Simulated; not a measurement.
## Photoemission of C(111) with F on 25 % of the top atoms and H on the rest

The cell holds 32 atoms: 1 F, 7 H and 24 C. Cell: a = 5.044 Å, b = 5.044 Å, c = 21.024 Å, α = 90.0°, β = 90.0°, γ = 60.0°. It derives from C. How the cell was made: terminated face; group: F; share of top atoms: 0.25; rest: H; oxygen in back bonds: 0; lower face: H. Regions: ad, 4 atoms (1 F and 3 H); L1, 4 atoms (4 C); L2, 4 atoms (4 C); L3, 4 atoms (4 C); mid, 4 atoms (4 C); rest, 12 atoms (8 C and 4 H). Vacuum lies along c.

| Quantity | Value |
| --- | --- |
| method | DFT, PBE, plane-wave PAW, default files, scalar-relativistic |
| program | unnamed code |
| settings of one run | cutoff 420 eV, 6×6×1 k-mesh, Fermi-Dirac occupations, smearing width 0.02 eV, photon energies (21.2, 40.8, 60, 1486.7, 5950) eV, gaussian fwhm 0.2 eV, lorentzian fwhm at zero 0.1 eV, sample temperature 20 K, light unpolarised, analyser angle 60 deg from the beam (unpolarised) or the polarisation (linear), emission gaussian fwhm 0.2 eV, DOS method Gaussian, spectral half width 0.15 eV, supercell matrix ([2, 0, 0], [0, 2, 0], [0, 0, 1]), paw, dipole on |
| cost | 3 runs, 4.2 min in all on 4 threads of Intel Xeon at 2.80GHz (Skylake/Cascade Lake), shared host (the runs of this entry) |
| notes | The program’s warnings: xc potential rough in thin density. The affinity uses the Kohn–Sham gap, which is too small, so the true affinity is lower and the true ionisation potential usually higher. |
| ionisation potential | 5.03 eV (upper face; lower face 3.69 eV) |
| electron affinity (Kohn–Sham) | 2.14 eV (slab's lowest empty level against the upper vacuum) |
| C core shifts among the listed atoms, from the last listed one | -0.31 to +0.65 eV |

The valence top of C(111) with F on 25 % of the top atoms and H on the rest lies 5.03 eV (upper face; lower face 3.69 eV) below the vacuum and the lowest empty level 2.14 eV below the vacuum of the upper face. That empty level sits on the lower face (86 % of its weight), so it is a surface level and no edge of the bulk's conduction band; it lies 0.80 eV below the vacuum of that face.

[Hosts, paths, dates, database ids (printed as entryN), source tags and the programs' standing remarks are cut or masked in the printed files.]

[Maps of the electrostatic potential energy from the program leave out the sawtooth potential of an applied field or a dipole correction, so their vacuum need not be flat; work functions include it.]
